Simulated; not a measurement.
# AlAs monolayer under biaxial strain in the plane of the sheet, part 2 of 3

Aim: how do the optical modes of AlAs monolayer shift and split under this strain?

DFT PBEsol, scalar-relativistic, plane waves, PAW; PAW set soft_1.

So far: Starting point; Relaxation.

## Step 3: Tight relaxation

Phonons need small forces and stress, so the relaxation is finished with tight tolerances on 9×9×1 k points.

Input file input.yaml:

```yaml
crystal:
  lattice:
    - [4.0264185226, 0.0, 0.0]
    - [-2.0132092613, 3.4869807268, 0.0]
    - [0.0, 0.0, 24.7]
  atoms:
    - { symbol: Al, position: [0.3333333333, 0.6666666667, 0.4135523878] }
    - { symbol: As, position: [0.6666666667, 0.3333333333, 0.3961642114] }
  periodic: [true, true, false]
kpoints:
  mp_grid: { grid: [9, 9, 1] }
hamiltonian:
  xc: pbesol
  pseudopotentials: { kind: paw, paw: { folder: soft_1 }, xc_functional: pbe }
scf:
  occupations: { method: fixed }
output:
  forces: true
  stress: true
  eigenvalues: true
  write_density: true
  write_potential: true
  elf: true
  volumetric_format: npy
relax:
  adjacent_minimum: "off"
  f_tol: 0.001
  max_steps: 60
  cell: { stress_2d_tol: 0.002 }
```

Run with:

```console
dft run input.yaml --threads 4 --pin off --max-ram 16384MiB --backend cpu --events-out ev --progress --plain --runs-dir out
```

Numbers of over 12 decimals in the logs are rounded to 6 here.

Log:

```text
[...]
Crystal: 2 atoms, lattice volume = 346.789 Å³
Basis set: ecut = 420 eV, 6827 PW (Γ), exchange–correlation on 54×54×360 points (8 copies of the dense FFT grid, shifted against one another)
Bands: 13, of which v1, the nominal top of the filled ones, is band 9 counted from 1 (8 counted from 0)
Symmetry: 6 space group operations
[...]
k-points: 12 of 81 (time reversal used)
[...]
° read free of the cell's end (the report's vacuum.weakly_bound_levels)
--- Relaxed structure (1 steps of the walk, 1 accepted, 1 SCFs on fresh bases) ---
[...]
cell:  # Å, volume = 346.7891 Å³
    - [4.026419, 0.0, 0.0]
    - [-2.013209, 3.486981, 0.0]
    - [0.0, 0.0, 24.7]
  atoms:
    - { symbol: Al, position: [0.333333, 0.666667, 0.4135523878] }
    - { symbol: As, position: [0.666667, 0.333333, 0.3961642114] }
[key lines of the parts left out:]
SCF converged after 7 iterations
Free energy (F): -5337.295107 eV
Fermi energy:    -5.261224 eV
P = ½ c Tr σ = 0.0002 N/m
```

The job ended after 5.5 s (4 threads of Arm Neoverse V1, shared host; peak memory 0.55 GiB; 20 s of CPU time).

Little changed from the start: no atom moved by 0.005 Å and no cell edge by 0.1 %.

Electrostatic potential energy in the ac plane at fractional y = 0.333, with atoms of As within 0.2 Å of it. With pseudopotentials it is smooth inside the atoms' cores, unlike the true potential.

Values in eV, 24 rows by 14 columns, each cell a mean:
```
 0.4  0.4  0.4  0.4  0.4  0.4  0.4  0.4  0.4  0.4  0.4  0.4  0.4  0.4
 0.3  0.3  0.3  0.3  0.3  0.3  0.3  0.3  0.3  0.3  0.3  0.3  0.3  0.3
-0.2 -0.2 -0.2 -0.2 -0.2 -0.2 -0.2 -0.2 -0.2 -0.2 -0.2 -0.2 -0.2 -0.2
-0.4 -0.4 -0.4 -0.4 -0.4 -0.4 -0.4 -0.4 -0.4 -0.4 -0.4 -0.4 -0.4 -0.4
-0.4 -0.4 -0.4 -0.4 -0.4 -0.4 -0.4 -0.4 -0.4 -0.4 -0.4 -0.4 -0.4 -0.4
-0.4 -0.4 -0.4 -0.4 -0.4 -0.4 -0.4 -0.4 -0.4 -0.4 -0.4 -0.4 -0.4 -0.4
-0.4 -0.4 -0.4 -0.4 -0.4 -0.4 -0.4 -0.4 -0.4 -0.4 -0.4 -0.4 -0.4 -0.4
-0.4 -0.4 -0.4 -0.4 -0.4 -0.4 -0.4 -0.4 -0.4 -0.4 -0.4 -0.4 -0.4 -0.4
-0.4 -0.4 -0.4 -0.4 -0.4 -0.4 -0.4 -0.4 -0.4 -0.4 -0.4 -0.4 -0.4 -0.4
-0.4 -0.4 -0.4 -0.4 -0.4 -0.4 -0.4 -0.4 -0.4 -0.4 -0.4 -0.4 -0.4 -0.4
-0.4 -0.4 -0.4 -0.4 -0.4 -0.4 -0.4 -0.4 -0.4 -0.3 -0.3 -0.4 -0.4 -0.4
-0.5 -0.5 -0.5 -0.5 -0.5 -0.4 -0.3 -0.3 -0.2 -0.2 -0.2 -0.2 -0.3 -0.4
-1.1 -1.4 -1.6 -1.5 -1.2 -0.8 -0.5 -0.4 -0.3 -0.3 -0.3 -0.3 -0.4 -0.7
-4.1 -5.0 -5.7 -5.4 -4.3 -3.8 -5.0 -6.1 -6.7 -6.5 -6.6 -6.5 -5.3 -4.1
-5.0 -5.0 -5.4 -5.2 -4.9 -6.2 -8.6 -8.7 -2.5 -0.6 -1.6 -6.9 -8.6 -7.4
-1.0 -0.9 -1.0 -1.0 -1.0 -1.3 -2.7 -4.0 -5.2 -5.4 -5.3 -4.6 -3.1 -1.7
 0.3  0.2  0.2  0.2  0.2  0.3  0.3  0.3  0.3  0.3  0.3  0.3  0.3  0.3
 0.4  0.4  0.4  0.4  0.4  0.4  0.4  0.4  0.4  0.4  0.4  0.4  0.4  0.4
 0.4  0.4  0.4  0.4  0.4  0.4  0.4  0.4  0.4  0.4  0.4  0.4  0.4  0.4
 0.4  0.4  0.4  0.4  0.4  0.4  0.4  0.4  0.4  0.4  0.4  0.4  0.4  0.4
 0.4  0.4  0.4  0.4  0.4  0.4  0.4  0.4  0.4  0.4  0.4  0.4  0.4  0.4
 0.4  0.4  0.4  0.4  0.4  0.4  0.4  0.4  0.4  0.4  0.4  0.4  0.4  0.4
 0.4  0.4  0.4  0.4  0.4  0.4  0.4  0.4  0.4  0.4  0.4  0.4  0.4  0.4
 0.4  0.4  0.4  0.4  0.4  0.4  0.4  0.4  0.4  0.4  0.4  0.4  0.4  0.4
```
Columns run along a (4.0 Å; values clipped at the 3rd and 97th percentile), rows up along c (24.7 Å). Atoms in or near the plane, at fractional coordinates: As at (0.67, 0.40).

Valence density in the ac plane at fractional y = 0.333, with atoms of As within 0.2 Å of it. It is the smooth field of the valence electrons, not physical close to the nuclei.

Values in e/Å³, 24 rows by 14 columns, each cell a mean:
```
 0  0  0  0  0  0  0  0  0  0  0  0  0  0
 0  0  0  0  0  0  0  0  0  0  0  0  0  0
 0  0  0  0  0  0  0  0  0  0  0  0  0  0
 0  0  0  0  0  0  0  0  0  0  0  0  0  0
 0  0  0  0  0  0  0  0  0  0  0  0  0  0
 0  0  0  0  0  0  0  0  0  0  0  0  0  0
 0  0  0  0  0  0  0  0  0  0  0  0  0  0
 0  0  0  0  0  0  0  0  0  0  0  0  0  0
 0  0  0  0  0  0  0  0  0  0  0  0  0  0
 0  0  0  0  0  0  0  0  0  0  0  0  0  0
 0  0  0  0  0  0  0  0  0  0  0  0  0  0
 0  0  0  0  0  0  0  0  0  0  0  0  0  0
 0  0  0  0  0  0  0  0  0  0  0  0  0  0
 0  0  0  0  0  0  0  0  1  2  1  1  0  0
 0  0  0  0  0  0  1  2 11 23 15  4  1  0
 0  0  0  0  0  0  0  0  0  0  0  0  0  0
 0  0  0  0  0  0  0  0  0  0  0  0  0  0
 0  0  0  0  0  0  0  0  0  0  0  0  0  0
 0  0  0  0  0  0  0  0  0  0  0  0  0  0
 0  0  0  0  0  0  0  0  0  0  0  0  0  0
 0  0  0  0  0  0  0  0  0  0  0  0  0  0
 0  0  0  0  0  0  0  0  0  0  0  0  0  0
 0  0  0  0  0  0  0  0  0  0  0  0  0  0
 0  0  0  0  0  0  0  0  0  0  0  0  0  0
```
Columns run along a (4.0 Å), rows up along c (24.7 Å). Atoms in or near the plane, at fractional coordinates: As at (0.67, 0.40).

ELF in the ac plane at fractional y = 0.333, with atoms of As within 0.2 Å of it. It is the smooth field of the valence electrons, not physical close to the nuclei.

Ten even steps from '_' (0.00) to '@' (0.76), each cell a mean:
```
____________________________
____________________________
____________________________
____________________________
____________________________
____________________________
____________________________
____________________________
____________________________
____________________________
____________________________
____________..............__
--::::::--==++**********++==
%%**==++%%@@@@%%######%%@@@@
%%**--==%%@@@@##--::::++%%@@
++::....==##@@@@@@@@@@@@@@%%
__________..--++******++==::
____________________________
____________________________
____________________________
____________________________
____________________________
____________________________
____________________________
```
Columns run along a (4.0 Å), rows up along c (24.7 Å). Atoms in or near the plane, at fractional coordinates: As at (0.67, 0.40).

The largest force component left is 0.31 meV/Å, within the tolerances set.

## Step 4: Modes at rest

Phonons follow from the second derivative of the energy, found here by linear response.

The modes at rest are the reference of the series.

input.yaml, the sections that differ from step 3:

```yaml
output:
  eigenvalues: true
phonons:
  method: dfpt
# crystal, kpoints, hamiltonian, scf: as in step 3
# relax: removed
```

Log:

```text
[...]
Crystal: 2 atoms, lattice volume = 346.789 Å³
Basis set: ecut = 420 eV, 6827 PW (Γ), exchange–correlation on 54×54×360 points (8 copies of the dense FFT grid, shifted against one another)
Bands: 13, of which v1, the nominal top of the filled ones, is band 9 counted from 1 (8 counted from 0)
Symmetry: 6 space group operations
k-points: 25 of 81 (irreducible under 2 space group operations, time reversal used)
[...]
SCF iter   1: F=—  HF=-5337.824752 eV  |F-HF|=—  |Δ(HF+E_count)|=         —  Δρ=1.59e-2  dr2=1.78e0  ethr=3.10e-3  ⟨swp⟩=6.5  Hψ=1985  notcnv=0  defer=44
[...]
SCF iter  10: F=-5337.295107 eV  HF=-5337.295107 eV  |F-HF|=5.55e-11  |Δ(HF+E_count)|=  2.28e-10  Δρ=9.47e-8  dr2=4.91e-11  ethr=1.00e-12  ⟨swp⟩=19.1  Hψ=3399  notcnv=0
SCF 1 converged in 10 iterations: F = -5337.295107 eV  dr2 = 4.91e-11
[...]
DFPT response loops at Γ: preconditioner auto → none (the input reference at scf.mixing.eps_inf says where Resta's filter doesn't serve); β = 0.50; Broyden in place of MSR1
SCF converged after 10 iterations
Free energy (F): -5337.295107 eV
[...]
Internal energy: -5337.295107 eV  (E = F + TS)
E sigma→0 (E₀):  -5337.295107 eV
Fermi energy:    -5.261219 eV
[...]
--- Band table (eV; the first three rows and the last of 25) ---
  k-point 0: bands = [... 5 lower, -16.2088, -7.3348, -5.8214, -5.8214, -3.4582, -1.4277, -0.5077, -0.5077]
  k-point 1: bands = [... 5 lower, -16.1087, -7.3131, -6.6428, -5.9954, -2.7893, -1.2739 (-1.2741°), -0.5893, -0.0731]
  k-point 2: bands = [... 5 lower, -15.8278, -8.3148, -6.7420, -6.3660, -2.4651, -1.4475 (-1.4475°), 0.0560, 0.3072]
  k-point 24: bands = [... 5 lower, -15.2467, -9.7402, -7.7029, -5.9277, -2.4134, -0.3966 (-0.3966°), -0.1919, 0.7510]
  ° read free of the cell's end (the report's vacuum.weakly_bound_levels)
--- Phonons (Γ-DFPT): 4 representative perturbations + reference, on 25 of 81 k-points (Σ response iterations 12) ---
  k mesh reduced under 2 symmetry operations, with k and −k counted as one. Each operation leaves every solved perturbation unchanged. A smaller set is not used because it would not reduce the number of displacements times k-points to solve
  ASR residual: 1.091e-4 → 0.000e0 eV/Å²; symmetrization residual: 1.538e-5 eV/Å²
  ASR residual per site (eV/Å²): 5.11e-5 1.09e-4
  Γ frequencies (cm⁻¹): 0.00 0.00 0.00 129.89 412.34 412.34
  non-analytic LO–TO correction: not included (Born effective charges unavailable; polar crystals: no LO–TO splitting at Γ)
```

Run time: 16 s. Hardware: 4 threads; peak memory 0.9 GiB; 60 s of CPU time.

The column dr2 measures how far the density is from self-consistency, as an energy; F and HF (Harris–Foulkes) agree once it is small.

Numbers from this step:

```
sum-rule residual before enforcement                    : 1.09e-4 eV/Å²
point group                                             : 3m
highest optical mode at the zone centre (no LO-TO term) : 412.3 cm⁻¹
lowest optical zone-centre mode                         : 129.9 cm⁻¹
```

Without the LO-TO term. Patterns of degenerate modes are one choice out of their space. Modes at Γ, with each element's share of the kinetic energy:

| mode | frequency (cm⁻¹) | symmetry | Al % | As % |
| --- | --- | --- | --- | --- |
| 1 | 0.0 | acoustic | 26 | 74 |
| 2 | 0.0 | acoustic | 26 | 74 |
| 3 | 0.0 | acoustic | 26 | 74 |
| 4 | 129.9 | A1 | 74 | 26 |
| 5 | 412.3 | E | 74 | 26 |
| 6 | 412.3 | E | 74 | 26 |

Displacements in mode 4 (129.9 cm⁻¹), the largest set to 1:
```
Al1  0.00  0.00  1.00
As2  0.00  0.00 -0.36
```

Displacements in mode 6 (412.3 cm⁻¹), the largest set to 1:
```
Al1  0.00  1.00  0.00
As2  0.00 -0.36  0.00
```

Before it was imposed, the acoustic sum rule was missed by 1.1e-4 eV/Å². Small misses are needed for a sound result but don't prove that mesh and cutoff are converged. The lowest optical mode is real, 130 cm⁻¹.

## Step 5: A member of the series: biaxial strain of +5 % in the plane of the sheet

The cell takes a biaxial strain of +5 % in the plane of the sheet. The cell is held, and the atoms relax in it.

input.yaml, the sections that differ from step 4:

```yaml
crystal:
  lattice:
    - [4.2277394487, 0.0, 0.0]
    - [-2.1138697243, 3.6613297632, 0.0]
    - [0.0, 0.0, 24.7]
  atoms:
    - { symbol: Al, position: [0.3333333333, 0.6666666667, 0.4099098338] }
    - { symbol: As, position: [0.6666666667, 0.3333333333, 0.3998067654] }
  periodic: [true, true, false]
output:
  forces: true
  stress: true
  eigenvalues: true
relax:
  adjacent_minimum: "off"
  f_tol: 0.001
  max_steps: 60
# kpoints, hamiltonian, scf: as in step 4
# phonons: removed
```

Log:

```text
[...]
--- Relaxed structure (4 steps of the walk, 4 accepted, 0 SCFs on fresh bases) ---
  F+E_penalty+E_count = -5337.14350870 eV   max|allowed force component| = 1.180e-4 eV/Å
  cell:  # Å, volume = 382.3350 Å³
    - [4.227739, -2.886768659472876e-11, 0.0]
    - [-2.113870, 3.661330, 0.0]
    - [0.0, 0.0, 24.7]
  atoms:
    - { symbol: Al, position: [0.333333, 0.666667, 0.409349] }
    - { symbol: As, position: [0.666667, 0.333333, 0.400368] }
[key lines of the parts left out:]
SCF converged after 5 iterations
Free energy (F): -5337.143509 eV
Fermi energy:    -5.254027 eV
P = ½ c Tr σ = -3.1948 N/m
```

Elapsed: 9 s, on 4 threads; peak memory 0.6 GiB.

Relaxation path:

| step | energy less that of the first step (eV) | largest force component (eV/Å) |
| --- | --- | --- |
| 1 | 0.0000 | 0.0112 |
| 2 | 0.0000 | 0.0090 |
| 3 | -0.0001 | 0.0011 |
| 4 | -0.0001 | 0.0001 |

Forces are held to the 6 operations that the run works with; a distortion that breaks them can't arise in this run.

The atoms that moved most (Å):

| atom | dx | dy | dz | length |
| --- | --- | --- | --- | --- |
| Al1 | 0.000 | 0.000 | -0.014 | 0.014 |
| As2 | 0.000 | 0.000 | 0.014 | 0.014 |

Final coordinates:

```
Al As
1.0
     4.22774    0.00000    0.00000
    -2.11387    3.66133    0.00000
     0.00000    0.00000   24.70000
Al As
1 1
Cartesian
  0.0000 2.4409 10.1109
  2.1139 1.2204 9.8891
```

This step gave:

```yaml
gap_on_the_k_mesh: 0.6123 eV
area_per_atom: 7.74 Å²
```

The largest force component left is 0.13 meV/Å.

## Step 6: Zone-centre modes of the member: biaxial strain of +5 % in the plane of the sheet

The zone-centre modes follow for biaxial strain of +5 % in the plane of the sheet.

input.yaml, the sections that differ from step 5:

```yaml
crystal:
  lattice:
    - [4.2277394487, 0.0, 0.0]
    - [-2.1138697243, 3.6613297632, 0.0]
    - [0.0, 0.0, 24.7]
  atoms:
    - { symbol: Al, position: [0.3333333333, 0.6666666667, 0.4093488361] }
    - { symbol: As, position: [0.6666666667, 0.3333333333, 0.4003677631] }
  periodic: [true, true, false]
output:
  eigenvalues: true
phonons:
  method: dfpt
# kpoints, hamiltonian, scf: as in step 5
# relax: removed
```

Log:

```text
[...]
Crystal: 2 atoms, lattice volume = 382.335 Å³
Basis set: ecut = 420 eV, 7445 PW (Γ), exchange–correlation on 60×60×360 points (8 copies of the dense FFT grid, shifted against one another)
Bands: 13, of which v1, the nominal top of the filled ones, is band 9 counted from 1 (8 counted from 0)
Symmetry: 6 space group operations
k-points: 25 of 81 (irreducible under 2 space group operations, time reversal used)
[...]
SCF iter   1: F=—  HF=-5337.601093 eV  |F-HF|=—  |Δ(HF+E_count)|=         —  Δρ=1.44e-2  dr2=1.58e0  ethr=3.10e-3  ⟨swp⟩=6.1  Hψ=1969  notcnv=0  defer=49
[...]
SCF iter  11: F=-5337.143509 eV  HF=-5337.143509 eV  |F-HF|=1.09e-11  |Δ(HF+E_count)|=  3.64e-12  Δρ=2.47e-8  dr2=6.64e-12  ethr=1.00e-12  ⟨swp⟩=8.0  Hψ=1441  notcnv=0
SCF 1 converged in 11 iterations: F = -5337.143509 eV  dr2 = 6.64e-12
[...]
SCF converged after 11 iterations
Free energy (F): -5337.143509 eV
[...]
Internal energy: -5337.143509 eV  (E = F + TS)
E sigma→0 (E₀):  -5337.143509 eV
Fermi energy:    -5.254027 eV
[...]
--- Band table (eV; the first three rows and the last of 25) ---
  k-point 0: bands = [... 5 lower, -16.0068, -6.9992, -6.2313, -6.2313, -4.6418, -1.1706, -1.0994, -1.0994]
  k-point 1: bands = [... 5 lower, -15.9240, -7.2769, -6.7988, -6.3771, -3.7851, -1.2703 (-1.2703°), -1.0037, -0.7097]
  k-point 2: bands = [... 5 lower, -15.6939, -8.5649, -6.6923, -6.5308, -3.1894, -1.3244 (-1.3244°), -0.6599, -0.0765]
  k-point 24: bands = [... 5 lower, -15.2317, -9.8663, -7.7966, -5.8114, -2.4531, -1.4310, -0.7357, 0.5664]
  ° read free of the cell's end (the report's vacuum.weakly_bound_levels)
[...]
ASR residual: 5.704e-5 → 0.000e0 eV/Å²; symmetrization residual: 7.726e-6 eV/Å²
  ASR residual per site (eV/Å²): 9.06e-6 5.70e-5
  Γ frequencies (cm⁻¹): 0.00 0.00 0.00 67.99 353.28 353.28
[...]
```

Wall time 20 s (4 threads); peak memory 0.99 GiB; 75 s of CPU time.

Numbers from this step:

```
sum-rule residual before enforcement                    : 5.70e-5 eV/Å²
highest optical mode at the zone centre (no LO-TO term) : 353.3 cm⁻¹
lowest optical zone-centre mode                         : 67.99 cm⁻¹
```

Without the LO-TO term. Patterns of degenerate modes are one choice out of their space. Modes at Γ, with each element's share of the kinetic energy:

| mode | frequency (cm⁻¹) | symmetry | Al % | As % |
| --- | --- | --- | --- | --- |
| 1 | 0.0 | acoustic | 26 | 74 |
| 2 | 0.0 | acoustic | 26 | 74 |
| 3 | 0.0 | acoustic | 26 | 74 |
| 4 | 68.0 | A1 | 74 | 26 |
| 5 | 353.3 | E | 74 | 26 |
| 6 | 353.3 | E | 74 | 26 |

Displacements in mode 4 (68.0 cm⁻¹), the largest set to 1:
```
Al1  0.00  0.00  1.00
As2  0.00  0.00 -0.36
```

Displacements in mode 5 (353.3 cm⁻¹), the largest set to 1:
```
Al1  0.00  1.00  0.00
As2  0.00 -0.36  0.00
```

The lowest optical mode is real, 68.0 cm⁻¹, and the highest lies at 353.3 cm⁻¹.

Between step 4 and this run (strain 5 %) the value for the highest optical mode at the zone centre (no LO-TO term) moves from 412 cm⁻¹ to 353 cm⁻¹ (-14 %).

(Part 2 of 3 ends here.)

[Logs are printed without paths, hosts, clocks, repeated set-up lines and the standing remarks that a program may print on its own settings, such as how far it seeks lower states.]

[Hosts, paths, dates, database ids (printed as entryN), source tags and the programs' standing remarks are cut or masked in the printed files.]
